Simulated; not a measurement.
**Hf2Zr in the C11b ordering: electron–phonon coupling and resistivity**

Wanted: the electron–phonon coupling λ, α²F(ω) and the phonon-limited resistivity of Hf2Zr in the C11b ordering, on meshes from cheap to dear.

Method: DFT PBEsol, scalar-relativistic, plane waves, PAW, in the first sound run; inputs show where later runs differ.

The structure was built from a prototype and need not be the compound's stable phase.

### Step 1. Starting point

The structure is tetragonal, space group I4/mmm (No. 139). Conventional cell: a = 3.568 Å, b = 3.568 Å, c = 10.704 Å, α = 90.00°, β = 90.00°, γ = 90.00°. Nearest to Zr lie 8 Hf at 3.09 Å. Nearest to Hf lie 4 Hf at 3.09 Å and 4 Zr at 3.09 Å. Farther neighbours are not listed.

### Step 2. Relaxation

The structure is brought to rest under this functional.

File input.yaml:

```yaml
crystal:
  lattice:
    - [3.56807, 0.0, 0.0]
    - [0.0, 3.56807, 0.0]
    - [1.78404, 1.78404, 5.35211]
  atoms:
    - { symbol: Zr, position: [0.0, 0.0, 0.0] }
    - { symbol: Hf, position: [0.66666667, 0.66666667, 0.66666667] }
    - { symbol: Hf, position: [0.33333333, 0.33333333, 0.33333333] }
kpoints:
  mp_grid: { grid: [10, 10, 10] }
hamiltonian:
  xc: pbesol
scf:
  occupations: { method: gaussian, width: 0.1 }
output:
  forces: true
  stress: true
  eigenvalues: true
relax:
  adjacent_minimum: "off"
  f_tol: 0.005
  max_steps: 80
  cell: { stress_tol: 0.05 }
```

The run is started by

```
$ dft run input.yaml --threads 4 --pin off --max-ram 8192MiB --backend cpu --events-out ev --progress --plain --runs-dir out
```

Numbers of over 12 decimals in the logs are rounded to 6 here.

The program printed:

```text
Engine: dft, x86_64-unknown-linux-gnu
Pseudopotentials: kind: paw
Pseudopotential: Zr, paw, valence charge 12, recommended cutoff 420 eV (normal), Zr.paw
Pseudopotential: Hf, paw, valence charge 26, recommended cutoff 420 eV (normal), Hf.paw
Functional definition: PBEsol
  exchange = pbesol_x
  correlation = pbesol_c
Crystal: 3 atoms, lattice volume = 68.138 Å³
Basis set: ecut = 420 eV, 1297 PW (Γ), exchange–correlation on 48×48×80 points (8 copies of the dense FFT grid, shifted against one another)
Bands: 39, of which v1, the nominal top of the filled ones, is band 32 counted from 1 (31 counted from 0)
Symmetry: 16 space group operations
Space group: I4/mmm (ITA 139), of the structure as read, at distance tolerance 4.1e-5 Å
k-points: 102 of 1000
Non-local potential: Zr, projectors of the file, l = 0: 3, l = 1: 2, l = 2: 2, l = 3: 2
Non-local potential: Hf, projectors of the file, l = 0: 3, l = 1: 2, l = 2: 2, l = 3: 3
PAW form: soft (Blöchl's): semilocal exchange-correlation on the pseudo side does not see the compensation charge
PAW frozen core: Zr, regenerated for the run's functional, and the local potential with it (the file was generated under x = pbe(κ = 0.804, μ = 0.219515), c = pbe(β = 0.066725))
PAW frozen core: Hf, regenerated for the run's functional, and the local potential with it (the file was generated under x = pbe(κ = 0.804, μ = 0.219515), c = pbe(β = 0.066725))
PAW one-centre angular grid: Zr, 590 points (default); XC on 64 Gauss nodes
PAW one-centre angular grid: Hf, 590 points (default); XC on 64 Gauss nodes
Initial density: superposition of atomic densities (neutral atoms: chi_scale 0, normalization atom), corrected by the library's trained network
Initial wavefunctions: pseudopotential atomic-orbital guess
Functional: x = pbesol(κ = 0.804, μ = 0.123457), c = pbesol(β = 0.046)
SCF iter   1: F=—  HF=-35324.243983 eV  |F-HF|=—  |Δ(HF+E_count)|=         —  Δρ=4.07e-3  dr2=2.39e-2  ethr=1.77e-3  ⟨swp⟩=3.9  Hψ=11968  notcnv=0
preconditioner: auto → Kerker (q_TF=auto, 2.700 Å⁻¹)  [metal: Δε(μ)=0.017 eV  Ē_g=17.148 eV  σ=0.100 eV  W_gap=0.10  n_scr=24 (ndim 8)  ℏωp=34.3 eV  f_vac=0.000  D(μ)=5.22/eV (n_scr^D=62)]
SCF iter   2: F=—  HF=-35324.242184 eV  |F-HF|=—  |Δ(HF+E_count)|=   1.80e-3  Δρ=2.27e-3  dr2=5.12e-3  ethr=3.73e-5  ⟨swp⟩=1.2  Hψ=4822  notcnv=0
SCF iter   3: F=—  HF=-35324.241652 eV  |F-HF|=—  |Δ(HF+E_count)|=   5.32e-4  Δρ=6.63e-4  dr2=3.15e-4  ethr=8.00e-6  ⟨swp⟩=1.6  Hψ=3964  notcnv=0
SCF iter   4: F=—  HF=-35324.241634 eV  |F-HF|=—  |Δ(HF+E_count)|=   1.82e-5  Δρ=2.14e-4  dr2=4.25e-5  ethr=4.92e-7  ⟨swp⟩=2.0  Hψ=7122  notcnv=0
SCF iter   5: F=—  HF=-35324.241623 eV  |F-HF|=—  |Δ(HF+E_count)|=   1.13e-5  Δρ=6.95e-5  dr2=1.92e-6  ethr=6.64e-8  ⟨swp⟩=2.0  Hψ=7122  notcnv=0
SCF iter   6: F=—  HF=-35324.241623 eV  |F-HF|=—  |Δ(HF+E_count)|=   1.28e-7  Δρ=1.22e-5  dr2=1.64e-7  ethr=2.99e-9  ⟨swp⟩=2.0  Hψ=7100  notcnv=0
SCF iter   7: F=-35324.241623 eV  HF=-35324.241623 eV  |F-HF|=9.99e-9  |Δ(HF+E_count)|=   4.86e-9  Δρ=3.33e-6  dr2=1.01e-8  ethr=1.56e-10  ⟨swp⟩=7.6  Hψ=16394  notcnv=0
SCF 1 converged in 7 iterations: F = -35324.241623 eV  dr2 = 1.01e-8
  greatest PAW one-centre occupation: 0.998 electrons in one spin orbital (limit 2), on the Hf atom at site 2 (counted from 0), in its partial waves of l = 0
relax step   1: F+E_penalty+E_count = -35324.24162253 eV  Δ(F+E_penalty+E_count) = +0.000e0 eV  max|allowed force component| = 3.424e-2 eV/Å  Δτ_max = 0.0000 Å  P = -5.426 GPa  Ω = 68.138 Å³  (7 SCF iters, dr2 threshold 1.00e-7 eV, accepted)
Crystal: 3 atoms, lattice volume = 59.866 Å³
Basis set: ecut = 420 eV, 1185 PW (Γ), exchange–correlation on 48×48×80 points (8 copies of the dense FFT grid, shifted against one another)
Initial density: handed on by an earlier stage of this run
Initial wavefunctions: those handed on with the density
iter 1 solved again at ethr=9.52e-6 eV; its pass at ethr=3.10e-3 eV (dr2=6.09e-3 eV) is discarded
SCF iter   1: F=—  HF=-35324.202530 eV  |F-HF|=—  |Δ(HF+E_count)|=         —  Δρ=4.07e-3  dr2=6.70e-3  ethr=9.52e-6  ⟨swp⟩=2.1  Hψ=21587  notcnv=0
preconditioner: auto → Kerker (q_TF=auto, 2.759 Å⁻¹)  [metal: Δε(μ)=0.010 eV  Ē_g=17.146 eV  σ=0.100 eV  W_gap=0.06  n_scr=24 (ndim 8)  ℏωp=36.5 eV  f_vac=0.000  D(μ)=3.83/eV (n_scr^D=32)]
SCF iter   2: F=—  HF=-35324.200896 eV  |F-HF|=—  |Δ(HF+E_count)|=   1.63e-3  Δρ=1.70e-3  dr2=1.48e-3  ethr=9.52e-6  ⟨swp⟩=2.0  Hψ=6735  notcnv=0
SCF iter   3: F=—  HF=-35324.200852 eV  |F-HF|=—  |Δ(HF+E_count)|=   4.34e-5  Δρ=8.01e-4  dr2=2.14e-4  ethr=2.30e-6  ⟨swp⟩=2.0  Hψ=7114  notcnv=0
SCF iter   4: F=—  HF=-35324.200853 eV  |F-HF|=—  |Δ(HF+E_count)|=   3.06e-7  Δρ=3.46e-4  dr2=6.28e-5  ethr=3.35e-7  ⟨swp⟩=2.1  Hψ=7143  notcnv=0
SCF iter   5: F=—  HF=-35324.200825 eV  |F-HF|=—  |Δ(HF+E_count)|=   2.73e-5  Δρ=7.50e-5  dr2=3.12e-6  ethr=9.82e-8  ⟨swp⟩=2.0  Hψ=7232  notcnv=0
SCF iter   6: F=—  HF=-35324.200826 eV  |F-HF|=—  |Δ(HF+E_count)|=   8.17e-7  Δρ=2.30e-5  dr2=2.50e-7  ethr=4.69e-10  ⟨swp⟩=3.3  Hψ=17953  notcnv=0
SCF iter   7: F=-35324.200826 eV  HF=-35324.200826 eV  |F-HF|=4.13e-9  |Δ(HF+E_count)|=   2.08e-9  Δρ=3.51e-6  dr2=9.78e-9  ethr=3.91e-10  ⟨swp⟩=4.6  Hψ=14584  notcnv=0
SCF 2 converged in 7 iterations: F = -35324.200826 eV  dr2 = 9.78e-9
relax step   2: F+E_penalty+E_count = -35324.20082629 eV  Δ(F+E_penalty+E_count) = +4.080e-2 eV  max|allowed force component| = 1.244e-1 eV/Å  Δτ_max = 0.0078 Å  P = +8.364 GPa  Ω = 59.866 Å³  energy of the carried Pulay correction = +1.544e-3 eV  (7 SCF iters, dr2 threshold 3.00e-7 eV, rejected (line search))
Crystal: 3 atoms, lattice volume = 64.620 Å³
Basis set: ecut = 420 eV, 1265 PW (Γ), exchange–correlation on 48×48×80 points (8 copies of the dense FFT grid, shifted against one another)
iter 1 solved again at ethr=8.37e-6 eV; its pass at ethr=3.10e-3 eV (dr2=5.36e-3 eV) is discarded
SCF iter   1: F=—  HF=-35324.311036 eV  |F-HF|=—  |Δ(HF+E_count)|=         —  Δρ=2.68e-3  dr2=5.65e-3  ethr=8.37e-6  ⟨swp⟩=1.5  Hψ=18889  notcnv=0
preconditioner: auto → Kerker (q_TF=auto, 2.724 Å⁻¹)  [metal: Δε(μ)=0.012 eV  Ē_g=17.214 eV  σ=0.100 eV  W_gap=0.07  n_scr=24 (ndim 8)  ℏωp=35.2 eV  f_vac=0.000  D(μ)=4.50/eV (n_scr^D=48)]
SCF iter   2: F=—  HF=-35324.310016 eV  |F-HF|=—  |Δ(HF+E_count)|=   1.02e-3  Δρ=1.12e-3  dr2=1.04e-3  ethr=8.37e-6  ⟨swp⟩=2.0  Hψ=6879  notcnv=0
SCF iter   3: F=—  HF=-35324.309974 eV  |F-HF|=—  |Δ(HF+E_count)|=   4.23e-5  Δρ=4.62e-4  dr2=9.81e-5  ethr=1.62e-6  ⟨swp⟩=2.0  Hψ=6981  notcnv=0
[...]
relax step   7: F+E_penalty+E_count = -35324.34243038 eV  Δ(F+E_penalty+E_count) = -2.898e-2 eV  max|allowed force component| = 2.006e-2 eV/Å  Δτ_max = 0.0054 Å  P = +0.646 GPa  Ω = 64.210 Å³  energy of the carried Pulay correction = +7.091e-4 eV  (7 SCF iters, dr2 threshold 3.00e-7 eV, accepted)
relax step   8: F+E_penalty+E_count = -35324.39079954 eV  Δ(F+E_penalty+E_count) = -4.837e-2 eV  max|allowed force component| = 2.292e-2 eV/Å  Δτ_max = 0.0004 Å  P = +1.328 GPa  Ω = 64.240 Å³  energy of the carried Pulay correction = +7.035e-4 eV  (7 SCF iters, dr2 threshold 3.00e-7 eV, accepted)
relax step   9: F+E_penalty+E_count = -35324.45975932 eV  Δ(F+E_penalty+E_count) = -6.896e-2 eV  max|allowed force component| = 3.461e-2 eV/Å  Δτ_max = 0.0035 Å  P = +1.574 GPa  Ω = 64.363 Å³  energy of the carried Pulay correction = +6.807e-4 eV  (7 SCF iters, dr2 threshold 3.00e-7 eV, accepted)
relax step  10: F+E_penalty+E_count = -35324.50955668 eV  Δ(F+E_penalty+E_count) = -4.980e-2 eV  max|allowed force component| = 1.760e-2 eV/Å  Δτ_max = 0.0068 Å  P = +0.069 GPa  Ω = 65.164 Å³  energy of the carried Pulay correction = +5.330e-4 eV  (7 SCF iters, dr2 threshold 3.00e-7 eV, accepted)
relax step  11: F+E_penalty+E_count = -35324.51548936 eV  Δ(F+E_penalty+E_count) = -5.933e-3 eV  max|allowed force component| = 3.356e-2 eV/Å  Δτ_max = 0.0039 Å  P = +0.194 GPa  Ω = 64.969 Å³  energy of the carried Pulay correction = +5.688e-4 eV  (6 SCF iters, dr2 threshold 3.00e-7 eV, accepted)
relax step  12: F+E_penalty+E_count = -35324.51647096 eV  Δ(F+E_penalty+E_count) = -9.816e-4 eV  max|allowed force component| = 3.271e-3 eV/Å  Δτ_max = 0.0015 Å  P = -0.092 GPa  Ω = 65.182 Å³  energy of the carried Pulay correction = +5.297e-4 eV  (6 SCF iters, dr2 threshold 3.00e-7 eV, accepted)
relax step  13: F+E_penalty+E_count = -35324.51647715 eV  Δ(F+E_penalty+E_count) = -6.191e-6 eV  max|allowed force component| = 4.399e-3 eV/Å  Δτ_max = 0.0002 Å  P = +0.128 GPa  Ω = 65.056 Å³  energy of the carried Pulay correction = +5.529e-4 eV  (5 SCF iters, dr2 threshold 2.22e-8 eV, rejected (line search))
relax step  14: F+E_penalty+E_count = -35324.51649834 eV  Δ(F+E_penalty+E_count) = -2.738e-5 eV  max|allowed force component| = 8.034e-5 eV/Å  Δτ_max = 0.0003 Å  P = +0.000 GPa  Ω = 65.127 Å³  energy of the carried Pulay correction = +5.398e-4 eV  (7 SCF iters, accepted)
relax step  15: F+E_penalty+E_count = -35324.53518067 eV  Δ(F+E_penalty+E_count) = -1.868e-2 eV  max|allowed force component| = 3.122e-3 eV/Å  Δτ_max = 0.0000 Å  P = +0.463 GPa  Ω = 65.127 Å³  stress off target by 1.33e0 GPa  SCF on the basis re-selected at this cell (its energy is not comparable with the rows above)  (8 SCF iters)
relax step  16: F+E_penalty+E_count = -35324.53946814 eV  Δ(F+E_penalty+E_count) = -4.287e-3 eV  max|allowed force component| = 3.157e-3 eV/Å  Δτ_max = 0.0027 Å  P = +0.134 GPa  Ω = 65.335 Å³  energy of the carried Pulay correction = -3.675e-5 eV  (5 SCF iters, dr2 threshold 3.00e-7 eV, accepted)
relax step  17: F+E_penalty+E_count = -35324.53996617 eV  Δ(F+E_penalty+E_count) = -4.980e-4 eV  max|allowed force component| = 2.299e-3 eV/Å  Δτ_max = 0.0019 Å  P = -0.001 GPa  Ω = 65.417 Å³  energy of the carried Pulay correction = -5.007e-5 eV  (5 SCF iters, dr2 threshold 3.00e-7 eV, accepted)
iter 1 solved again at ethr=3.22e-9 eV; its pass at ethr=3.10e-3 eV (dr2=2.06e-6 eV) is discarded
SCF iter   1: F=—  HF=-35324.540030 eV  |F-HF|=—  |Δ(HF+E_count)|=         —  Δρ=2.35e-5  dr2=1.53e-7  ethr=3.22e-9  ⟨swp⟩=4.0  Hψ=24676  notcnv=0
preconditioner: auto → Kerker (q_TF=auto, 2.718 Å⁻¹)  [metal: Δε(μ)=0.008 eV  Ē_g=17.018 eV  σ=0.100 eV  W_gap=0.04  n_scr=20 (ndim 8)  ℏωp=35.0 eV  f_vac=0.000  D(μ)=3.68/eV (n_scr^D=42)]
SCF iter   2: F=—  HF=-35324.540022 eV  |F-HF|=—  |Δ(HF+E_count)|=   7.79e-6  Δρ=1.15e-5  dr2=2.72e-8  ethr=2.39e-10  ⟨swp⟩=2.0  Hψ=7228  notcnv=0
SCF iter   3: F=—  HF=-35324.540022 eV  |F-HF|=—  |Δ(HF+E_count)|=  6.11e-10  Δρ=7.02e-6  dr2=1.33e-8  ethr=4.25e-11  ⟨swp⟩=2.0  Hψ=5429  notcnv=0
SCF iter   4: F=—  HF=-35324.540022 eV  |F-HF|=—  |Δ(HF+E_count)|=   3.99e-9  Δρ=2.38e-6  dr2=2.00e-9  ethr=2.07e-11  ⟨swp⟩=3.0  Hψ=7236  notcnv=0
SCF iter   5: F=—  HF=-35324.540022 eV  |F-HF|=—  |Δ(HF+E_count)|=  3.93e-10  Δρ=4.07e-7  dr2=7.24e-11  ethr=3.12e-12  ⟨swp⟩=2.1  Hψ=7069  notcnv=0
SCF iter   6: F=-35324.540022 eV  HF=-35324.540022 eV  |F-HF|=0.00e0  |Δ(HF+E_count)|=    0.00e0  Δρ=6.49e-8  dr2=2.25e-12  ethr=1.00e-12  ⟨swp⟩=5.3  Hψ=17656  notcnv=0
SCF 18 converged in 6 iterations: F = -35324.540022 eV  dr2 = 2.25e-12
relax step  18: F+E_penalty+E_count = -35324.54002173 eV  Δ(F+E_penalty+E_count) = -5.556e-5 eV  max|allowed force component| = 2.480e-3 eV/Å  Δτ_max = 0.0000 Å  P = -0.001 GPa  Ω = 65.417 Å³  stress off target by 2.72e-2 GPa  SCF on the basis re-selected at this cell (its energy is not comparable with the rows above)  (6 SCF iters)
basis re-selected at this cell: Δ(F+E_penalty+E_count) = -5.556e-5 eV, ΔP = -0.001 GPa vs the last step (what re-selecting the basis moved, of the pressure what is left beyond the Pulay correction that the steps carried, after the strain that the cell walked since its last selection, with what the two solves' SCF thresholds leave and, on support functions, any second-order correction that the steps lacked; it is no m [...]
SCF converged after 6 iterations
Free energy (F): -35324.540022 eV
Harris-Foulkes:  -35324.540022 eV  (|F-HF|=0.00e0)
Internal energy: -35324.521614 eV  (E = F + TS)
E sigma→0 (E₀):  -35324.530818 eV
Entropy (-TS):   -0.018407 eV (-6.136 meV/atom)
Fermi energy:    18.370107 eV
--- Per-component energies (eV) ---
  E_band       = -35.068917
  E_kinetic    = 1185.637013
  E_local      = -12122.176132  (includes V_loc(G=0)·N_el)
  E_nonlocal   = -2394.731178
  E_hartree    = 5632.633932
  E_xc         = -756.925429
  E_vxc        = -723.535124  (∫ρ·V_xc dr)
  E_paw        = -16515.610102  (= ΣΔE_a)
  E_vpaw       = 2754.468612  (= ΣTr[D̂ρ^β])
  E_aug_tail   = 0.000022  (compensation charges beyond the density's cutoff)
  E_ewald      = -10356.017645
  E_core_change = 2.667904  (= ΣΔE_core)
  E_smearing   = -0.018407  (= −TS)
  E_closure    = -0.000000  (closes the sum)
  Σ components = -35324.540022   (vs F -35324.540022, Δ=0.00e0)
--- Forces (eV/Å), atoms counted from 1 ---
  atom   1  Zr     0.00000000     0.00000000     0.00000000
  atom   2  Hf    -0.00000000    -0.00000000    -0.00247982
  atom   3  Hf     0.00000000     0.00000000     0.00247982
  max |Σ_I F_I| component: 0.00e0 eV/Å
--- Stress (GPa, compression-positive) ---
        0.011734      -0.000000      -0.000000
       -0.000000       0.011734      -0.000000
       -0.000000      -0.000000      -0.027238
  P = ⅓ Tr σ = -0.0013 GPa (-0.013 kbar)
--- Band table (eV; the first three rows and the last of 102) ---
  k-point 0: bands = [... 28 lower, 15.2211, 16.6819, 16.7660, 19.3931, 19.6233, 19.6292, 19.6292, 19.6845, ... 3 higher]
  k-point 1: bands = [... 28 lower, 15.2224, 16.4923, 16.9988, 19.4050, 19.5610, 19.6606, 19.6606, 19.8847, ... 3 higher]
  k-point 2: bands = [... 28 lower, 15.1966, 16.3129, 17.3056, 19.3842, 19.5572, 19.7544, 19.7544, 20.2985, ... 3 higher]
  k-point 101: bands = [... 28 lower, 16.2211, 16.3989, 16.4644, 17.7429, 18.2049, 20.3469, 20.8133, 20.9370, ... 3 higher]
--- Relaxed structure (16 steps of the walk, 14 accepted, 2 SCFs on fresh bases) ---
  F+E_penalty+E_count = -35324.54002173 eV   max|allowed force component| = 2.480e-3 eV/Å   (the final SCF, on the basis selected at the relaxed cell)
  cell:  # Å, volume = 65.4168 Å³
    - [3.133169, -3.4175303155149705e-13, -1.4635205016289143e-6]
    - [-3.4175303169380715e-13, 3.133169, -1.4635205015784797e-6]
    - [1.566588, 1.566588, 6.663795]
  atoms:
    - { symbol: Zr, position: [0, 0, 0] }
    - { symbol: Hf, position: [0.669316, 0.669316, 0.661368] }
    - { symbol: Hf, position: [0.330684, 0.330684, 0.338632] }
```

Elapsed: 46 s, on 4 threads of Intel Xeon Platinum 8375C at 2.90GHz (Ice Lake), shared host; peak memory 0.64 GiB; 2.9 min of CPU time.

Step by step:

```
step  energy less that of the first step (eV)  largest force component (eV/Å)  pressure (GPa)  volume (Å³)
   1                                   0.0000                          0.0342           -5.43        68.14
   2                                   0.0408                          0.1244            8.36        59.87
   3                                  -0.0683                          0.0014           -0.51        64.62
   4                                  -0.0691                          0.0005            0.05        64.26
   5                                  -0.0692                          0.0010            0.06        64.26
   6                                  -0.0718                          0.0031            0.02        64.31
   7                                  -0.1008                          0.0201            0.65        64.21
   8                                  -0.1492                          0.0229            1.33        64.24
   9                                  -0.2181                          0.0346            1.57        64.36
  10                                  -0.2679                          0.0176            0.07        65.16
  11                                  -0.2739                          0.0336            0.19        64.97
  12                                  -0.2748                          0.0033           -0.09        65.18
  13                                  -0.2749                          0.0044            0.13        65.06
  14                                  -0.2749                          0.0001            0.00        65.13
 15*                                  -0.2936                          0.0031            0.46        65.13
  16                                  -0.2978                          0.0032            0.13        65.34
  17                                  -0.2983                          0.0023            0.00        65.42
 18*                                  -0.2984                          0.0025            0.00        65.42
```

Relaxation steps marked * repeat the geometry before them on a plane-wave basis chosen anew for their cell, so energy and pressure can jump there. Relaxation steps 2, 13 were tried and not accepted.

The run keeps the 16 symmetry operations that it works with, so distortions that break them were not tested.

```
     cell as run  before  after   change
           a (Å)   3.568  3.133  -12.2 %
           b (Å)   3.568  3.133  -12.2 %
           c (Å)   5.917  7.022  +18.7 %
           α (°)   72.45  77.11   +6.4 %
           β (°)   72.45  77.11   +6.4 %
volume (Å³/atom)   22.71  21.81   -4.0 %
```

The atoms that moved most (Å, as changes of fractional coordinates times the final cell):

```
atom     dx     dy      dz  length
 Hf2  0.000  0.000  -0.035   0.035
 Hf3  0.000  0.000   0.035   0.035
```

The relaxed structure:

```cif
data_structure
_symmetry_space_group_name_H-M 'P 1'
_symmetry_Int_Tables_number 1
_cell_length_a 3.1332
_cell_length_b 3.1332
_cell_length_c 7.0224
_cell_angle_alpha 77.110
_cell_angle_beta 77.110
_cell_angle_gamma 90.000
_cell_volume 65.42
loop_
_atom_site_label
_atom_site_type_symbol
_atom_site_fract_x
_atom_site_fract_y
_atom_site_fract_z
_atom_site_occupancy
Zr1 Zr 0.00000 0.00000 0.00000 1
Hf2 Hf 0.66932 0.66932 0.66137 1
Hf3 Hf 0.33068 0.33068 0.33863 1
```

This step gave:

| Quantity | Value |
| --- | --- |
| pressure | -0.001257 GPa |
| volume per atom | 21.81 Å³ |
| metallic on mesh | yes |
| gap on the k-mesh | 0 eV |

The largest force is now 0.0025 eV/Å and the largest stress component 0.027 GPa.

[end of part 1 of 5]

[Logs are printed without paths, hosts, clocks, repeated set-up lines and the standing remarks that a program may print on its own settings, such as how far it seeks lower states.]

[Hosts, paths, dates, database ids (printed as entryN), source tags and the programs' standing remarks are cut or masked in the printed files.]
